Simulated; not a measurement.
# From PBEsol to G0W0: Ge7H2 (hydrogen-terminated (110) film, 7 layers), part 2 of 2

Aim: the quasiparticle gap of Ge7H2 (hydrogen-terminated (110) film, 7 layers), starting from PBEsol.

PBEsol, then G0W0 on it, plane waves, PAW. Known limits of the many-body steps: not at the basis limit; coarse mesh for a sheet; no spin-orbit coupling.

So far. Step 2 (Bands along the symmetry lines): The gap is indirect, with the least direct gap 0.38 eV higher.

**3. One-shot GW**

Now the one-shot GW correction: screening in the RPA, then the self-energy of the levels asked for. This step takes PAW set soft_1 files.

This step: G0W0 on PBEsol, plane waves, PAW; PAW set soft_1.

input.yaml

```yaml
crystal:
  lattice:
    - [4.000810168, 0.0, 0.0]
    - [0.0, 5.658, 0.0]
    - [0.0, 0.0, 52.2]
  atoms:
    - { symbol: Ge, position: [0.0, 0.002935227, 0.3854004687] }
    - { symbol: Ge, position: [0.0, 0.7500073154, 0.423252716] }
    - { symbol: Ge, position: [0.5, 0.4999926846, 0.423252716] }
    - { symbol: Ge, position: [0.5, 0.247064773, 0.3854004687] }
    - { symbol: Ge, position: [0.0, -0.0002189843, 0.4615857768] }
    - { symbol: Ge, position: [0.0, 0.7502259622, 0.5] }
    - { symbol: Ge, position: [0.5, 0.4997740378, 0.5] }
    - { symbol: Ge, position: [0.5, 0.2502189843, 0.4615857768] }
    - { symbol: Ge, position: [0.0, -0.0002189843, 0.5384142232] }
    - { symbol: Ge, position: [0.0, 0.7500073154, 0.576747284] }
    - { symbol: Ge, position: [0.5, 0.4999926846, 0.576747284] }
    - { symbol: Ge, position: [0.5, 0.2502189843, 0.5384142232] }
    - { symbol: Ge, position: [0.0, 0.002935227, 0.6145995313] }
    - { symbol: Ge, position: [0.5, 0.247064773, 0.6145995313] }
    - { symbol: H, position: [0.0, 0.8436491525, 0.3611881682] }
    - { symbol: H, position: [0.5, 0.4063508475, 0.3611881682] }
    - { symbol: H, position: [0.0, 0.8436491525, 0.6388118318] }
    - { symbol: H, position: [0.5, 0.4063508475, 0.6388118318] }
  periodic: [true, true, false]
kpoints:
  mp_grid: { grid: [4, 4, 1] }
hamiltonian:
  xc: pbesol
  pseudopotentials: { kind: paw, paw: { folder: soft_1 }, xc_functional: pbe }
scf:
  occupations: { method: fixed }
  convergence: { dr2_threshold: 1.0e-10 }
gw:
  n_empty_bands: 1742
  ecut_chi: 75.0
  qp_bands: [v4, c4]
  qp_kpoints: band_edges
  screening: { model: contour_deformation }
```

Command:

```sh
dft run input.yaml --threads 3 --pin off --max-ram 92160MiB --backend cuda --events-out ev --progress --plain --runs-dir out --devices 1 --max-vram 13GiB
```

Numbers of over 12 decimals in the logs are rounded to 6 here.

What it wrote:

```text
GPUs: using 1 of 1 available (devices: 1).
[...]
GPU FFT provider: cuFFT
GPU libraries: cuBLAS 13.8.2, cuFFT 12.4.0, cuSOLVER 12.3.4
Crystal: 18 atoms, lattice volume = 1181.630 Å³
Basis set: ecut = 420 eV, 23197 PW (Γ)
Bands: 120, of which v1, the nominal top of the filled ones, is band 100 counted from 1 (99 counted from 0)
Symmetry: 8 space group operations
[...]
k-points: 9 of 16
[...]
GPU buffer pool allocated for 388800 grid points (all kernels)
[...]
SCF iter  13: F=-59610.196381 eV  HF=-59610.196381 eV  |F-HF|=1.51e-9  |Δ(HF+E_count)|=   1.16e-9  Δρ=3.21e-8  dr2=5.20e-11  ethr=1.00e-12  ⟨swp⟩=17.8  Hψ=5663  notcnv=0
SCF 1 converged in 13 iterations: F = -59610.196381 eV  dr2 = 5.20e-11
[...]
NSCF: frozen V_eff on 9 k-points
the band table was solved once the SCF had ended and its energy, with any forces and stress, was formed, with the checks that follow a solve (4767 applications of the Hamiltonian). They found nothing against the state; the energy, forces and stress were not computed again (output.eigenvalues in the input reference)
WARN: Davidson subspace factor capped 4 → 2 for the GPU's memory: at factor 4, with no wavefunction block in host memory, the run is sure to hold 13.29 GiB on a GPU, at whatever concurrent solve slot count, and, with a margin of one panel a slot, 15.84 GiB, which is more than the 13.00 GiB that it may hold on any of its GPUs (the usable memory of the largest, or a typed --max-vram where that is less), so that it would at best start without that margin; at factor 2, at a slot count that it can fall to, it is reckoned to need 11.75 GiB there, which leaves a margin of the GPU budget of 13.00 GiB. A shallower subspace restarts more often: [rest of the remark cut]
[...]
G₀W₀ screening: q 1/9
[... further progress lines ...]
SCF converged after 13 iterations
Free energy (F): -59610.196381 eV
[...]
Internal energy: -59610.196381 eV  (E = F + TS)
E sigma→0 (E₀):  -59610.196381 eV
Fermi energy:    -4.177675 eV
[...]
--- Band table (eV; the first three rows and the last of 9) ---
  k-point 0: bands = [... 96 lower, -4.9890, -4.6238, -4.4810, -4.1777, -3.3259, -3.3187, -3.0238, -2.7996, ... 16 higher]
  k-point 1: bands = [... 96 lower, -5.1768, -4.9858, -4.9840, -4.9539, -3.3029, -3.2688, -3.1810, -2.8160, ... 16 higher]
  k-point 2: bands = [... 96 lower, -5.6651, -5.6017, -5.5988, -5.5221, -3.7029, -3.5192, -3.0272, -2.7820, ... 16 higher]
  k-point 8: bands = [... 96 lower, -6.1072, -6.1072, -5.7455, -5.7455, -3.2759, -3.2759, -1.9930, -1.9930, ... 16 higher]
  ° read free of the cell's end (the report's vacuum.weakly_bound_levels)
--- G₀W₀: contour deformation, 7 samples at zero and on the imaginary axis and 1 off it, 16 q-points, 1742 empty bands' worth ---
  eigenvalues of the whole cell's RPA ε∞ on this k-mesh (on a slab, of 1 + 4πα/V) = 1.2668, 5.1100, 12.0513; static W/v taken at q = 0 is 0.282624
  gw.qp_kpoints: band_edges: 5 of 9 stored k-points solved, in 1 pass; an edge of the gap read off the rows below is read off those points alone
    valence top: of the k-points left out ik 3 came nearest to being solved in a further pass, in band 100 (counted from 1, as in the quasiparticle table): it holds the edge there only if its correction is more favourable than any solved in that band by at least 0.945 eV; those differ by 0.072 eV
    conduction bottom: of the k-points left out ik 3 came nearest to being solved in a further pass, in band 101 (counted from 1, as in the quasiparticle table): it holds the edge there only if its correction is more favourable than any solved in that band by at least 0.560 eV; those differ by 0.286 eV
    ik  band        ε_KS         Σx   Σc(E_QP)       V_xc       Z   E_QP_lin       E_QP  E_QP is
     0    97     -4.9890   -15.4538     1.1658   -13.9590  0.7255    -5.3235    -5.3181  root
     0    98     -4.6238   -14.6057     0.5940   -13.7958  0.7370    -4.8418    -4.8397  root
     0    99     -4.4810   -15.5479     0.9660   -14.2850  0.7311    -4.7824    -4.7777  root
     0   100     -4.1777   -15.5760     0.8494   -14.4545  0.7368    -4.4536    -4.4498  root
     0   101     -3.3259   -11.3868    -3.3743   -15.2175  0.7380    -2.8535    -2.8696  root
     0   102     -3.3187    -8.2245    -3.6482   -12.1278  0.7415    -3.0604    -3.0636  root
     0   103     -3.0238    -7.4624    -3.7744   -11.4765  0.7369    -2.7810    -2.7841  root
     0   104     -2.7996    -6.9812    -3.5947   -10.7237  0.7464    -2.6506    -2.6517  root
     1    97     -5.1768   -15.4295     1.2361   -13.8589  0.7244    -5.5177    -5.5113  root
     1    98     -4.9858   -15.3130     1.1169   -13.8835  0.7269    -5.3037    -5.2984  root
     1    99     -4.9840   -14.7437     0.7872   -13.7347  0.7337    -5.2079    -5.2057  root
     1   100     -4.9539   -15.1319     1.0559   -13.7804  0.7303    -5.2544    -5.2495  root
     1   101     -3.3029    -9.9907    -3.4707   -13.8583  0.7400    -2.8962    -2.9060  root
     1   102     -3.2688    -7.8402    -3.5862   -11.6400  0.7421    -3.0529    -3.0552  root
     1   103     -3.1810    -9.7098    -3.5061   -13.5775  0.7392    -2.8116    -2.8195  root
     1   104     -2.8160    -7.7336    -3.7685   -11.7733  0.7330    -2.5408    -2.5447  root
     2    97     -5.6651   -15.3785     1.4331   -13.5605  0.7159    -6.0597    -6.0500  root
     2    98     -5.6017   -14.9607     1.1242   -13.5496  0.7265    -5.8929    -5.8886  root
     2    99     -5.5988   -15.3087     1.3982   -13.5906  0.7227    -5.9242    -5.9187  root
     2   100     -5.5221   -15.4155     1.3855   -13.6854  0.7224    -5.8738    -5.8667  root
     2   101     -3.7029    -9.9405    -3.3664   -13.6820  0.7425    -3.3193    -3.3278  root
     2   102     -3.5192   -10.1829    -3.2930   -13.8026  0.7401    -3.1868    -3.1924  root
     2   103     -3.0272    -9.1448    -3.5189   -13.0606  0.7328    -2.6212    -2.6303  root
     2   104     -2.7820    -7.9547    -3.6418   -11.8053  0.7391    -2.5713    -2.5732  root
     6    97     -6.8322   -14.7732     1.7240   -12.6670  0.7066    -7.2237    -7.2145  root
     6    98     -6.8322   -14.7732     1.7240   -12.6670  0.7066    -7.2237    -7.2145  root
     6    99     -6.0557   -14.8526     1.3684   -13.1703  0.7212    -6.3751    -6.3697  root
     6   100     -6.0557   -14.8526     1.3684   -13.1703  0.7212    -6.3751    -6.3697  root
     6   101     -3.1692    -7.3777    -3.5667   -11.1147  0.7466    -2.9974    -2.9989  root
     6   102     -3.1692    -7.3777    -3.5667   -11.1147  0.7466    -2.9974    -2.9989  root
     6   103     -3.0736    -7.6046    -3.5726   -11.3449  0.7453    -2.9046    -2.9059  root
     6   104     -3.0736    -7.6046    -3.5726   -11.3449  0.7453    -2.9046    -2.9059  root
     8    97     -6.1072   -14.9108     1.3894   -13.2175  0.7206    -6.4162    -6.4111  root
     8    98     -6.1072   -14.9108     1.3894   -13.2175  0.7206    -6.4162    -6.4111  root
     8    99     -5.7455   -14.9594     1.2085   -13.4469  0.7263    -6.0546    -6.0495  root
     8   100     -5.7455   -14.9594     1.2085   -13.4469  0.7263    -6.0546    -6.0495  root
     8   101     -3.2759   -10.0173    -3.3553   -13.7085  0.7411    -2.9341    -2.9400  root
     8   102     -3.2759   -10.0173    -3.3553   -13.7085  0.7411    -2.9341    -2.9400  root
     8   103     -1.9930    -9.2065    -3.8788   -13.5000  0.7372    -1.5651    -1.5782  root
     8   104     -1.9930    -9.2065    -3.8788   -13.5000  0.7372    -1.5651    -1.5782  root
```

Run time: 4 min. Hardware: 1 × NVIDIA H100 80GB HBM3 (shared by 6 runs) with 3 threads of AMD EPYC 7R13 (Zen 3), shared host; peak memory 12 GiB.

Numbers from this step:

- bands summed: 1842
- plane waves in the screening matrix: 1695
- q-points in the mesh: 16
- G0W0 gap on the mesh: 1.122 eV
- k of the valence top: 0, 0, 0
- k of the conduction bottom: 0, -0.5, 0
- starting gap on the mesh: 0.4747 eV
- Z at the valence top: 0.7368
- Z at the conduction bottom: 0.7425
- least direct G0W0 gap on the computed points: 1.386 eV

The gap on the mesh goes from 0.47 eV to 1.12 eV, a correction of +0.65 eV. Between the two edge states, bare exchange in place of the xc potential would open the gap by 4.86 eV, and correlation takes back 4.22 eV.

Limits: finite bands, cutoff and mesh; coarse mesh for a sheet; no spin-orbit coupling. v1 is the top filled band, c1 the lowest empty one. The levels before and after the correction (eV, zero at the valence-band top of each column):

```
           conduction bottom  valence top
Kohn-Sham               0.47         0.00
     G0W0               1.12         0.00
```

```
                   level  occupation  energy (eV)
Kohn-Sham           Γ v3           2       -0.446
Kohn-Sham           Γ v2           2       -0.303
Kohn-Sham           Γ v1           2        0.000
Kohn-Sham           Γ c1           0        0.852
Kohn-Sham           Γ c2           0        0.859
Kohn-Sham           Γ c3           0        1.154
Kohn-Sham  (0 -0.5 0) v3           2       -1.424
Kohn-Sham  (0 -0.5 0) v2           2       -1.421
Kohn-Sham  (0 -0.5 0) v1           2       -1.344
Kohn-Sham  (0 -0.5 0) c1           0        0.475
Kohn-Sham  (0 -0.5 0) c2           0        0.658
Kohn-Sham  (0 -0.5 0) c3           0        1.150
     G0W0           Γ v3           2       -0.390
     G0W0           Γ v2           2       -0.328
     G0W0           Γ v1           2        0.000
     G0W0           Γ c1           0        1.580
     G0W0           Γ c2           0        1.386
     G0W0           Γ c3           0        1.666
     G0W0  (0 -0.5 0) v3           2       -1.439
     G0W0  (0 -0.5 0) v2           2       -1.469
     G0W0  (0 -0.5 0) v1           2       -1.417
     G0W0  (0 -0.5 0) c1           0        1.122
     G0W0  (0 -0.5 0) c2           0        1.257
     G0W0  (0 -0.5 0) c3           0        1.820
```

How the two edges are built up, in eV (the quasiparticle level is the starting level plus Σx plus Σc less Vxc):

```
 run               edge  start      Σx     Σc     Vxc     Z     QP
G0W0        valence top  -4.18  -15.58   0.85  -14.45  0.74  -4.45
G0W0  conduction bottom  -3.70   -9.94  -3.37  -13.68  0.74  -3.33
```

**4. Spin-orbit coupling**

Spin-orbit coupling can split or shift the edges; a non-collinear run measures by how much.

This step: DFT, PBEsol with spin-orbit coupling, plane waves, PAW; PAW set soft_1.

input.yaml, as its differences from that of step 3:

```diff
@@ -26,14 +26,16 @@
 kpoints:
-  mp_grid: { grid: [4, 4, 1] }
+  mp_grid: { grid: [6, 4, 1] }
+  band_path:
+    path: [[0.0, 0.0, 0.0], [0.5, 0.0, 0.0], [0.5, 0.5, 0.0], [0.0, 0.5, 0.0]]
+    npoints: 1
 hamiltonian:
   xc: pbesol
-  pseudopotentials: { kind: paw, paw: { folder: soft_1 }, xc_functional: pbe }
+  pseudopotentials: { kind: paw_fr, paw: { folder: soft_1 }, xc_functional: pbe }
 scf:
-  occupations: { method: fixed }
-  convergence: { dr2_threshold: 1.0e-10 }
-gw:
-  n_empty_bands: 1742
-  ecut_chi: 75.0
-  qp_bands: [v4, c4]
-  qp_kpoints: band_edges
-  screening: { model: contour_deformation }
+  occupations: { method: fermi_dirac, width: 0.02 }
+  n_extra_bands: 20
+magnetization:
+  noncollinear: true
+  spin_orbit: true
+output:
+  eigenvalues: true
```

What it wrote:

```text
[...]
GPUs: using 1 of 1 available (devices: 1).
[...]
non-collinear run that drives no moment, with spin-orbit: no starting moment large enough to seed its density (crystal.atoms[].spin), no starting occupations that ask for one, no magnetisation constraint and no magnetic field, so the semilocal B_xc is pinned to zero
GPU FFT provider: cuFFT
GPU libraries: cuBLAS 13.8.2, cuFFT 12.4.0, cuSOLVER 12.3.4
Crystal: 18 atoms, lattice volume = 1181.630 Å³
Basis set: ecut = 420 eV, 23197 PW (Γ)
Bands: 220, of which v1, the nominal top of the filled ones, is band 200 counted from 1 (199 counted from 0)
Symmetry: 8 space group operations + 8 with time reversal
[...]
k-points: 12 of 24
Projection manifold: j_resolved (fully-relativistic pseudo-atomic orbitals)
[...]
GPU buffer pool allocated for 388800 grid points (all kernels)
[...]
SCF iter   1: F=—  HF=-59613.104503 eV  |F-HF|=—  |Δ(HF+E_count)|=         —  Δρ=2.39e-2  dr2=5.57e0  dr2_m=0.00e0 (ungated)  ethr=2.82e-3  |M|=0.00e0 ∫|m|=0.00e0 μB  |m|>n=0.0e0 m-floor=0.0e0 τ_xc=0.0e0  β_m=0.30  ⟨swp⟩=1.2  Hψ=8647  notcnv=0
[...]
spin=Noncollinear: Resta preconditioning applied to the charge; magnetization (m_x, m_y, m_z) channels mix plain (no charge-response kernel on spin).
SCF iter   2: F=—  HF=-59612.353897 eV  |F-HF|=—  |Δ(HF+E_count)|=   7.51e-1  Δρ=1.63e-2  dr2=2.58e0  dr2_m=0.00e0 (ungated)  ethr=2.79e-3  |M|=0.00e0 ∫|m|=0.00e0 μB  |m|>n=0.0e0 m-floor=0.0e0 τ_xc=0.0e0  β_m=0.61  ⟨swp⟩=2.0  Hψ=1628  notcnv=0
[...]
SCF converged after 10 iterations
Magnetization: |M| = 0.0000 μB,  M = (+0.0000, +0.0000, +0.0000) μB
Absolute magnetization: 0.0000 μB (∫|m|)
  site 0: m = (+0.0000, +0.0000, +0.0000) μB, |m| = 0.0000 μB  (R = 0.64 Å)
  site 1: m = (+0.0000, +0.0000, +0.0000) μB, |m| = 0.0000 μB  (R = 1.01 Å)
  site 2: m = (+0.0000, +0.0000, +0.0000) μB, |m| = 0.0000 μB  (R = 1.01 Å)
  site 3: m = (+0.0000, +0.0000, +0.0000) μB, |m| = 0.0000 μB  (R = 0.64 Å)
  site 4: m = (+0.0000, +0.0000, +0.0000) μB, |m| = 0.0000 μB  (R = 1.01 Å)
  site 5: m = (+0.0000, +0.0000, +0.0000) μB, |m| = 0.0000 μB  (R = 1.01 Å)
  site 6: m = (+0.0000, +0.0000, +0.0000) μB, |m| = 0.0000 μB  (R = 1.01 Å)
  site 7: m = (+0.0000, +0.0000, +0.0000) μB, |m| = 0.0000 μB  (R = 1.01 Å)
[...]
site 14: m = (+0.0000, +0.0000, +0.0000) μB, |m| = 0.0000 μB  (R = 0.64 Å)
  site 15: m = (+0.0000, +0.0000, +0.0000) μB, |m| = 0.0000 μB  (R = 0.64 Å)
  site 16: m = (+0.0000, +0.0000, +0.0000) μB, |m| = 0.0000 μB  (R = 0.64 Å)
  site 17: m = (+0.0000, +0.0000, +0.0000) μB, |m| = 0.0000 μB  (R = 0.64 Å)
Free energy (F): -59611.768209 eV
[...]
Internal energy: -59611.768208 eV  (E = F + TS)
E sigma→0 (E₀):  -59611.768208 eV
Entropy (-TS):   -0.000000 eV (-0.000 meV/atom)
Fermi energy:    -3.946635 eV
[...]
--- Band table (eV; the first three rows and the last of 12) ---
  k-point 0: bands = [... 196 lower, -4.4978, -4.4978, -4.1784, -4.1784, -3.3383, -3.3383, -3.3317, -3.3317, ... 16 higher]
  k-point 1: bands = [... 196 lower, -4.9729, -4.9729, -4.9165, -4.9165, -3.3159, -3.3159, -3.2816, -3.2816, ... 16 higher]
  k-point 2: bands = [... 196 lower, -5.5775, -5.5775, -5.4908, -5.4908, -3.7149, -3.7149, -3.5319, -3.5319, ... 16 higher]
  k-point 11: bands = [... 196 lower, -5.7480, -5.7480, -5.7480, -5.7480, -3.2926, -3.2926, -3.2926, -3.2926, ... 16 higher]
```

It took 22 s on 1 × NVIDIA H100 80GB HBM3 (shared by 6 runs) with 3 threads; peak memory 1.8 GiB; 32 s of CPU time.

Numbers from this step:

* gap: 0.4635 eV
* valence top at: Γ
* conduction bottom at: Y
* least direct gap: 0.8401 eV
* cell height: 52.2 Å
* thickness between outer atoms: 14.49 Å
* ionisation potential (top face): 4.178 eV
* electron affinity (top face): 3.715 eV

The gap stands −0.02 eV against PBEsol.

With spin-orbit coupling the PBEsol gap goes from 0.483 eV to 0.464 eV, a change of −0.019 eV, read at the same corners and edge points and on the mesh. Added to the G0W0 gap, 1.122 eV, it gives 1.103 eV.

**5. What came out**

```
PBEsol gap                 : 0.48 eV, indirect
G0W0 gap on the mesh       : 1.12 eV, from k = Γ to k = (0.000, -0.500, 0.000)
with the spin-orbit change : 1.10 eV
GW settings                : 4×4×1 mesh, 1742 empty bands, screening to 75 eV, PAW set soft_1 files
known limits               : not at the basis limit; coarse mesh for a sheet
```

What this shows: The correction moves the gap on the mesh from 0.47 eV to 1.12 eV (+0.65 eV): the valence edge shifts by −0.27 eV and the conduction edge by +0.38 eV on the run's own scale; in a sheet such absolute shifts are far from their band limit. Z is 0.74 and 0.74 at the edges, as usual for well-defined quasiparticles. The GW step took 4 min, about 16 times the 15 s of the PBEsol step. The run is at finite bands, cutoff and mesh; with a second rung (804 bands and 41 eV gave 1.02 eV, 1842 bands and 75 eV 1.12 eV), a line in one over the bands estimates the limit at 1.20 eV on this mesh. In a film the band edges may be surface states, so its gap need not approach the bulk's. At these cutoffs the gaps of films stand short of the band limit, often by tenths of an eV, while the trend with thickness is less touched. The mesh in the plane is coarse for a sheet; gap and any exciton binding can still move on denser ones.

[Paths, hosts, dates, memory and timing lines, banners, echoed tables and standing remarks are left out of the program output.]

[Logs are printed without paths, hosts, clocks, repeated set-up lines and the standing remarks that a program may print on its own settings, such as how far it seeks lower states.]

[Runs of the session that timed out or met a known fault of the program may be left out.]

[Cells called generated may have been cut or substituted from an entry of the Crystallography Open Database or the Materials Project.]

[Hosts, paths, dates, database ids (printed as entryN), source tags and the programs' standing remarks are cut or masked in the printed files.]
